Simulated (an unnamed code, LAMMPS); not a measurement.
# Mg2+ TFSI- in gamma-butyrolactone at 330 K (110 atoms): a short ab initio trajectory, part 2 of 3

Wanted: a short trajectory of Mg2+ TFSI- in gamma-butyrolactone at 330 K (110 atoms) with its pair distributions.

unnamed code; Kohn-Sham DFT, PBE+D4, PAW (set soft_2), plane waves.

The cell: 4 N, 8 S, 24 O, 24 C, 24 F, 24 H and 2 Mg. The network of contacts between molecules at the start is that of the classical potential that made the cell. The density was typed from a rule of thumb and may lie off the real one at this temperature. Only the Γ point is sampled, in a cell whose shortest periodic width is 11 Å.

So far. Step 3 (Single point at the start): Neighbours are counted within 1.85 Å (C-C), 1.62 Å (C-F), 1.34 Å (C-H), 1.73 Å (C-O), 2.21 Å (C-S), 1.88 Å (O-S), 2.58 Å (O-Mg), 1.98 Å (S-N).

## Step 4: Dynamics started at 330 K

A Nosé–Hoover thermostat steers the temperature while disturbing the dynamics little. The time step is 0.5 fs, short enough for the stretching of bonds to hydrogen.

Input file input.yaml:

```yaml
crystal:
  lattice:
    - [11.4098, 0.0, 0.0]
    - [0.0, 11.4098, 0.0]
    - [0.0, 0.0, 11.4098]
  atoms:
    [... the 110 atom lines of step 3 ...]
kpoints:
  mp_grid: { grid: [1, 1, 1] }
hamiltonian:
  xc: pbe
  dispersion: d4
scf:
  occupations: { method: fixed }
output:
  forces: true
md:
  timestep: 0.5
  n_steps: 300
  ensemble: nvt_nose_hoover
  temperature: 330
  initial_velocities: maxwell_boltzmann
  seed: 5953
```

Command:

```sh
$ dft run input.yaml --threads 4 --pin off --max-ram 8192MiB --backend cpu --events-out ev --progress --plain --runs-dir out
```

Numbers of over 12 decimals in the logs are rounded to 6 here.

The log of the run:

```text
Warning: md: disabling space-group detection — thermal motion breaks the input geometry's symmetry, so no spatial operation reduces the k-mesh or symmetrises the density; time reversal is kept, so that k and −k are solved as one point where they differ and the mesh holds both, and exact exchange and, on two spinor components, a DFT+U term hold to it where the run has them: [...]
[...]
Crystal: 110 atoms, lattice volume = 1485.368 Å³
Basis set: ecut = 420 eV, 28991 PW (Γ), exchange–correlation on 160×160×160 points (8 copies of the dense FFT grid, shifted against one another)
Bands: 370, of which v1, the nominal top of the filled ones, is band 260 counted from 1 (259 counted from 0)
Symmetry: 1 space group operations
k-points: 1
[...]
SCF iter   1: F=—  HF=-51997.274972 eV  |F-HF|=—  |Δ(HF+E_count)|=         —  Δρ=6.79e-3  dr2=7.56e-1  ethr=1.77e-3  ⟨swp⟩=4.0  Hψ=1237  notcnv=0  defer=106
[...]
SCF iter  11: F=-51997.033144 eV  HF=-51997.033144 eV  |F-HF|=9.38e-9  |Δ(HF+E_count)|=   3.85e-8  Δρ=1.01e-6  dr2=1.99e-8  ethr=1.92e-11  ⟨swp⟩=4.0  Hψ=1042  notcnv=0
SCF 1 converged in 11 iterations: F = -51997.033144 eV  dr2 = 1.99e-8
[...]
md step     0: t =     0.00 fs  T =   330.0 K  F+E_penalty+E_count = -51997.03314362 eV  E_kin = 4.649482 eV  conserved = -51992.38366146 eV  (11 SCF iters)
[... from here on, the SCF cycles and remarks between the steps are left out ...]
md step     1: t =     0.50 fs  T =   333.8 K  F+E_penalty+E_count = -51997.08624835 eV  E_kin = 4.702720 eV  conserved = -51992.38352830 eV  (8 SCF iters, 21 dispersion substeps)
md step     2: t =     1.00 fs  T =   338.0 K  F+E_penalty+E_count = -51997.14446526 eV  E_kin = 4.761586 eV  conserved = -51992.38287579 eV  (8 SCF iters, 21 dispersion substeps)
md step     3: t =     1.50 fs  T =   343.1 K  F+E_penalty+E_count = -51997.21672372 eV  E_kin = 4.834278 eV  conserved = -51992.38243310 eV  (8 SCF iters, 21 dispersion substeps)
md step     4: t =     2.00 fs  T =   349.7 K  F+E_penalty+E_count = -51997.30913364 eV  E_kin = 4.926462 eV  conserved = -51992.38263977 eV  (8 SCF iters, 21 dispersion substeps)
md step     5: t =     2.50 fs  T =   357.4 K  F+E_penalty+E_count = -51997.41857106 eV  E_kin = 5.035202 eV  conserved = -51992.38330292 eV  (4 SCF iters, 21 dispersion substeps)
md step     6: t =     3.00 fs  T =   365.6 K  F+E_penalty+E_count = -51997.53526990 eV  E_kin = 5.151304 eV  conserved = -51992.38384344 eV  (4 SCF iters, 21 dispersion substeps)
md step     7: t =     3.50 fs  T =   373.8 K  F+E_penalty+E_count = -51997.65099934 eV  E_kin = 5.266939 eV  conserved = -51992.38385257 eV  (4 SCF iters, 21 dispersion substeps)
md step     8: t =     4.00 fs  T =   381.9 K  F+E_penalty+E_count = -51997.76493001 eV  E_kin = 5.381165 eV  conserved = -51992.38343450 eV  (3 SCF iters, 21 dispersion substeps)
md step     9: t =     4.50 fs  T =   390.3 K  F+E_penalty+E_count = -51997.88223378 eV  E_kin = 5.498645 eV  conserved = -51992.38308937 eV  (4 SCF iters, 21 dispersion substeps)
md step    10: t =     5.00 fs  T =   399.1 K  F+E_penalty+E_count = -51998.00693171 eV  E_kin = 5.622909 eV  conserved = -51992.38329996 eV  (8 SCF iters, 21 dispersion substeps)
md step    11: t =     5.50 fs  T =   408.1 K  F+E_penalty+E_count = -51998.13493456 eV  E_kin = 5.749760 eV  conserved = -51992.38416398 eV  (4 SCF iters, 21 dispersion substeps)
md step    12: t =     6.00 fs  T =   416.3 K  F+E_penalty+E_count = -51998.25269861 eV  E_kin = 5.865994 eV  conserved = -51992.38533114 eV  (4 SCF iters, 21 dispersion substeps)
md step    13: t =     6.50 fs  T =   422.6 K  F+E_penalty+E_count = -51998.34237575 eV  E_kin = 5.954291 eV  conserved = -51992.38626506 eV  (4 SCF iters, 21 dispersion substeps)
md step    14: t =     7.00 fs  T =   425.9 K  F+E_penalty+E_count = -51998.38975833 eV  E_kin = 6.000835 eV  conserved = -51992.38656875 eV  (4 SCF iters, 21 dispersion substeps)
md step    15: t =     7.50 fs  T =   425.9 K  F+E_penalty+E_count = -51998.39032522 eV  E_kin = 6.001213 eV  conserved = -51992.38613308 eV  (4 SCF iters, 21 dispersion substeps)
md step    16: t =     8.00 fs  T =   423.2 K  F+E_penalty+E_count = -51998.35098984 eV  E_kin = 5.962186 eV  conserved = -51992.38511576 eV  (4 SCF iters, 21 dispersion substeps)
md step    17: t =     8.50 fs  T =   418.7 K  F+E_penalty+E_count = -51998.28765700 eV  E_kin = 5.899305 eV  conserved = -51992.38387724 eV  (4 SCF iters, 21 dispersion substeps)
md step    18: t =     9.00 fs  T =   413.9 K  F+E_penalty+E_count = -51998.21953860 eV  E_kin = 5.831296 eV  conserved = -51992.38291103 eV  (4 SCF iters, 21 dispersion substeps)
md step    19: t =     9.50 fs  T =   409.7 K  F+E_penalty+E_count = -51998.16159087 eV  E_kin = 5.772687 eV  conserved = -51992.38265019 eV  (4 SCF iters, 21 dispersion substeps)
md step    20: t =    10.00 fs  T =   406.5 K  F+E_penalty+E_count = -51998.11813827 eV  E_kin = 5.727744 eV  conserved = -51992.38315631 eV  (8 SCF iters, 21 dispersion substeps)
md step    21: t =    10.50 fs  T =   403.8 K  F+E_penalty+E_count = -51998.08207327 eV  E_kin = 5.689803 eV  conserved = -51992.38398844 eV  (4 SCF iters, 21 dispersion substeps)
md step    22: t =    11.00 fs  T =   400.8 K  F+E_penalty+E_count = -51998.04135839 eV  E_kin = 5.647495 eV  conserved = -51992.38448216 eV  (4 SCF iters, 21 dispersion substeps)
md step    23: t =    11.50 fs  T =   397.0 K  F+E_penalty+E_count = -51997.98871889 eV  E_kin = 5.593930 eV  conserved = -51992.38425594 eV  (4 SCF iters, 21 dispersion substeps)
md step    24: t =    12.00 fs  T =   392.6 K  F+E_penalty+E_count = -51997.92725003 eV  E_kin = 5.532019 eV  conserved = -51992.38350029 eV  (4 SCF iters, 21 dispersion substeps)
[...]
md step   293: t =   146.50 fs  T =   361.4 K  F+E_penalty+E_count = -51999.09879894 eV  E_kin = 5.092464 eV  conserved = -51992.38452103 eV  (4 SCF iters, 21 dispersion substeps)
md step   294: t =   147.00 fs  T =   359.1 K  F+E_penalty+E_count = -51999.06849238 eV  E_kin = 5.058890 eV  conserved = -51992.38365300 eV  (4 SCF iters, 21 dispersion substeps)
md step   295: t =   147.50 fs  T =   358.6 K  F+E_penalty+E_count = -51999.06520833 eV  E_kin = 5.051845 eV  conserved = -51992.38329998 eV  (4 SCF iters, 21 dispersion substeps)
md step   296: t =   148.00 fs  T =   360.3 K  F+E_penalty+E_count = -51999.09461269 eV  E_kin = 5.076755 eV  conserved = -51992.38367891 eV  (4 SCF iters, 21 dispersion substeps)
md step   297: t =   148.50 fs  T =   364.0 K  F+E_penalty+E_count = -51999.15114391 eV  E_kin = 5.128164 eV  conserved = -51992.38465925 eV  (4 SCF iters, 21 dispersion substeps)
md step   298: t =   149.00 fs  T =   368.5 K  F+E_penalty+E_count = -51999.22001922 eV  E_kin = 5.191719 eV  conserved = -51992.38579156 eV  (4 SCF iters, 21 dispersion substeps)
md step   299: t =   149.50 fs  T =   372.7 K  F+E_penalty+E_count = -51999.28399016 eV  E_kin = 5.250680 eV  conserved = -51992.38656078 eV  (4 SCF iters, 21 dispersion substeps)
md step   300: t =   150.00 fs  T =   375.7 K  F+E_penalty+E_count = -51999.33106193 eV  E_kin = 5.293320 eV  conserved = -51992.38670388 eV  (9 SCF iters, 21 dispersion substeps)
SCF converged after 9 iterations
Free energy (F): -51999.331062 eV
[...]
Internal energy: -51999.331062 eV  (E = F + TS)
E sigma→0 (E₀):  -51999.331062 eV
Fermi energy:    0.055638 eV
[...]
--- Forces (eV/Å), atoms counted from 1 ---
  atom   1  N      1.50579996     1.15494704     0.21749121
  atom   2  S     -2.50746476    -1.44527334     0.93593016
  atom   3  O      0.05872530    -0.19059077    -0.31085817
  atom   4  O      1.15322067     0.06370481     0.31543889
  atom   5  C     -0.14397462    -1.82795149    -3.57912269
  atom   6  F     -0.66359593     1.73520095     1.06043659
  atom   7  F      0.59548739     0.65928788     0.78317621
  atom   8  F     -0.03277322    -0.07172890     0.31508245
  atom   9  S     -0.24723699    -1.60759955    -1.83350789
  atom  10  O     -0.10525725     0.44271242    -0.28794881
  atom  11  O      1.88929176     0.52677565     2.04049443
  atom  12  C      0.01205957     1.04224323    -0.28024481
  atom  13  F      0.61126575    -1.22157294     1.17381762
  atom  14  F     -1.88634650    -0.27765365    -1.83158110
[...]
atom 109  Mg     0.34251882    -0.39526093    -0.10342449
  atom 110  Mg    -0.64290144     0.05251254     0.12424885
  max |Σ_I F_I| component: 7.37e-5 eV/Å
--- MD trajectory: 300 steps, t = 0.0 → 150.0 fs ---
  final state: T = 375.7 K   F+E_penalty+E_count = -51999.33106193 eV   E_kin = 5.293320 eV
  conserved energy: peak-to-peak 7.761e-3 eV (7.055e-5 eV/atom) over 150.0 fs
```

Elapsed: 38 min, on 4 threads of Arm Neoverse V2, shared host; peak memory 1.9 GiB.

The program notes that it switched symmetry off.

Rows from the run:

```tsv
time (fs)	T (K)	potential (meV/atom)	conserved (meV/atom)
0.0	330	0.0	0.00
10.0	407	-9.9	0.00
20.0	410	-10.6	0.01
30.0	420	-12.4	0.00
40.0	424	-13.7	-0.01
50.0	441	-17.3	-0.02
60.0	438	-18.3	0.00
70.0	383	-12.9	0.02
80.0	423	-19.6	-0.01
90.0	409	-19.4	-0.03
100.0	381	-17.0	-0.02
110.0	404	-21.1	-0.01
120.0	399	-21.4	0.00
130.0	341	-14.8	0.00
140.0	383	-21.1	-0.03
150.0	376	-20.9	-0.03
```

Mean square displacement from the first frame to the last: N 0.16 Å², S 0.14 Å², O 0.28 Å², C 0.22 Å², F 0.34 Å², H 0.58 Å², Mg 0.062 Å².

The mean square displacement by time lag:

```tsv
time lag (fs)	C (Å²)	F (Å²)	H (Å²)	Mg (Å²)	N (Å²)	O (Å²)	S (Å²)
0.5	2.1e-5	1.4e-5	2.0e-4	7.5e-6	2.3e-5	1.7e-5	1.0e-5
3.5	9.9e-4	6.9e-4	0.00879	3.7e-4	0.00112	8.0e-4	4.9e-4
6.5	0.00312	0.00231	0.0238	0.00126	0.00371	0.00266	0.00161
12.5	0.00856	0.00788	0.0514	0.00455	0.0117	0.00876	0.00498
16.0	0.0111	0.0121	0.0605	0.00730	0.0168	0.0132	0.00719
19.0	0.0126	0.0162	0.0600	0.0101	0.0211	0.0173	0.00905
22.0	0.0136	0.0206	0.0577	0.0133	0.0252	0.0217	0.0109
25.0	0.0145	0.0253	0.0611	0.0167	0.0293	0.0265	0.0128
31.5	0.0182	0.0361	0.0835	0.0252	0.0387	0.0383	0.0171
34.5	0.0210	0.0414	0.0988	0.0292	0.0438	0.0444	0.0193
37.5	0.0243	0.0468	0.115	0.0333	0.0492	0.0507	0.0215
40.5	0.0278	0.0522	0.126	0.0373	0.0549	0.0572	0.0238
43.5	0.0313	0.0577	0.134	0.0411	0.0605	0.0638	0.0262
50.0	0.0385	0.0698	0.159	0.0487	0.0714	0.0784	0.0321
53.0	0.0417	0.0756	0.173	0.0519	0.0758	0.0852	0.0353
56.0	0.0450	0.0817	0.190	0.0548	0.0800	0.0923	0.0387
59.0	0.0488	0.0881	0.211	0.0574	0.0843	0.0996	0.0424
62.5	0.0536	0.0959	0.230	0.0601	0.0898	0.108	0.0469
68.5	0.0630	0.110	0.257	0.0638	0.101	0.124	0.0546
71.5	0.0678	0.118	0.272	0.0652	0.107	0.131	0.0584
75.0	0.0732	0.127	0.287	0.0665	0.114	0.140	0.0629
```

The drift taken off is the plain mean over atoms, not the centre of mass, so with hydrogen in the cell the heavy atoms' values at short lags are too large.

Over the second half of 150 fs the temperature averages 386 K, falling from about 412 to 366 K (means over the first and last quarter of that half). The conserved energy stays within 0.071 meV/atom, peak to peak. From first frame to last H has the largest mean square displacement, 0.58 Å² at the end; the farthest move is 1.30 Å. The mean temperature of 386 K lies well off the 330 K of the input, so the thermostat hasn't yet brought the run to equilibrium. The run spans 0.15 ps, too short for its means to be equilibrium values.

## Step 5: Structure statistics late in the run

The g(r) is a mean over the second half; what follows it is taken at the last frame.

Bonds before and after, by the cutoffs listed below:

```tsv
pair	bonds before	bonds after	mean before (Å)	mean after (Å)	spread before (Å)	spread after (Å)
C-C	12	12	1.500	1.506	0.035	0.035
C-F	24	24	1.368	1.336	0.032	0.032
C-H	24	24	1.102	1.097	0.026	0.020
C-O	12	12	1.331	1.341	0.085	0.102
C-S	8	8	1.825	1.898	0.045	0.059
O-S	16	16	1.458	1.453	0.017	0.023
O-Mg	12	12	2.032	2.147	0.077	0.143
S-N	8	8	1.563	1.608	0.018	0.046
```

Density 1.69 g/cm³, 13.50 Å³ an atom.

Mean of 14 frames. Pair distribution functions g(r), in bins of 0.2 Å:

```tsv
r (Å)	total	C-C	C-F	C-H	C-O	C-S	C-N
1.00	1.06	0.00	0.00	11.15	0.00	0.00	0.00
1.20	1.33	0.00	1.67	9.25	2.97	0.00	0.00
1.40	2.32	3.60	12.02	0.00	3.60	0.00	0.00
1.60	0.79	6.98	0.00	0.00	0.38	0.00	0.00
1.80	0.42	0.00	0.00	0.00	0.00	3.06	0.00
2.00	0.59	0.00	0.00	1.30	0.00	3.71	0.00
2.20	1.49	0.80	0.00	6.65	0.09	0.00	0.00
2.40	0.87	3.50	0.00	0.66	1.94	0.00	0.00
2.60	0.97	0.09	0.03	0.00	1.52	0.00	3.00
2.80	0.98	0.00	0.18	0.36	0.88	0.00	2.91
3.00	1.00	0.00	0.51	1.64	0.34	0.00	0.70
3.20	0.92	0.00	0.92	1.58	0.57	0.00	0.00
3.40	0.78	0.11	1.02	0.95	0.90	0.30	0.07
3.60	0.78	0.11	0.79	0.66	1.40	0.44	0.38
3.80	0.89	0.25	0.85	0.71	0.85	0.09	0.21
4.00	0.87	0.51	0.59	0.55	1.15	0.81	0.25
4.20	0.94	1.73	0.97	0.71	0.82	1.44	0.55
4.40	0.89	0.86	1.08	0.93	0.97	1.36	0.14
4.60	1.03	1.20	1.05	0.96	1.17	1.30	0.66
4.80	1.04	0.83	1.05	0.99	0.89	1.53	0.63
5.00	0.98	0.95	0.88	0.95	0.83	1.23	1.31
5.20	1.10	1.54	1.46	0.85	0.98	0.41	2.08
5.40	1.03	0.92	1.14	0.84	0.96	0.67	1.41
5.60	1.08	1.28	0.96	0.93	1.06	1.44	1.25
```

Bonds by pair of elements; cutoffs follow the first minimum of g(r), held within bounds set by covalent radii, and pairs that aren't listed don't count as bonded:

```tsv
pair A-B	cutoff (Å)	bonds	mean length (Å)	spread (Å)	shortest (Å)	B about A	A about B
C-C	1.85	12	1.51	0.035	1.45	1	1
C-F	1.62	24	1.34	0.032	1.27	1	1
C-H	1.34	24	1.10	0.02	1.04	1	1
C-O	1.73	12	1.34	0.102	1.22	0.5	0.5
C-S	2.21	8	1.90	0.059	1.82	0.333	1
O-S	1.93	16	1.45	0.023	1.42	0.667	2
O-Mg	2.75	12	2.15	0.143	1.96	0.5	6
S-N	2.12	8	1.61	0.046	1.53	1	2
```

How many atoms have how many bonded neighbours:

```tsv
element	mean	1	2	3	4	6
C	3.83	0	0	4	20	0
F	1	24	0	0	0	0
H	1	24	0	0	0	0
Mg	6	0	0	0	0	2
N	2	0	4	0	0	0
O	1.67	8	16	0	0	0
S	4	0	0	0	8	0
```

Bond angles (no mean is given where the spread exceeds 20°):

```tsv
angle	count	mean (°)	spread (°)
C-C-H	40	112	5.2
O-Mg-O	30	-	-
F-C-S	24	110	4.1
F-C-F	24	109	3
C-S-O	16	104	4.2
```

Bond length by coordination (bonds to H left out):

```tsv
element	coordination	atoms	mean bond length (Å)
C	3	4	1.36
C	4	20	1.49
O	1	8	1.45
O	2	16	1.67
```

Rings of the network by King's shortest-path rule, up to 12 atoms, one path for each pair of neighbours; H, halogens, alkali and alkaline-earth atoms are left out, and the last column divides by all other atoms, bonded or not:

```tsv
ring size (atoms)	rings	per network atom
5	4	0.067
```

By these cutoffs 83 % of C atoms have 4, all F atoms have 1, all H atoms have 1 and all Mg atoms have 6 bonded neighbours. The C-C-H angle averages 112° with a spread of 5°. All rings counted have 5 atoms.

(Part 2 of 3 ends here.)

[Logs are printed without paths, hosts, clocks, repeated set-up lines and the standing remarks that a program may print on its own settings, such as how far it seeks lower states.]

[Hosts, paths, dates, database ids (printed as entryN), source tags and the programs' standing remarks are cut or masked in the printed files.]
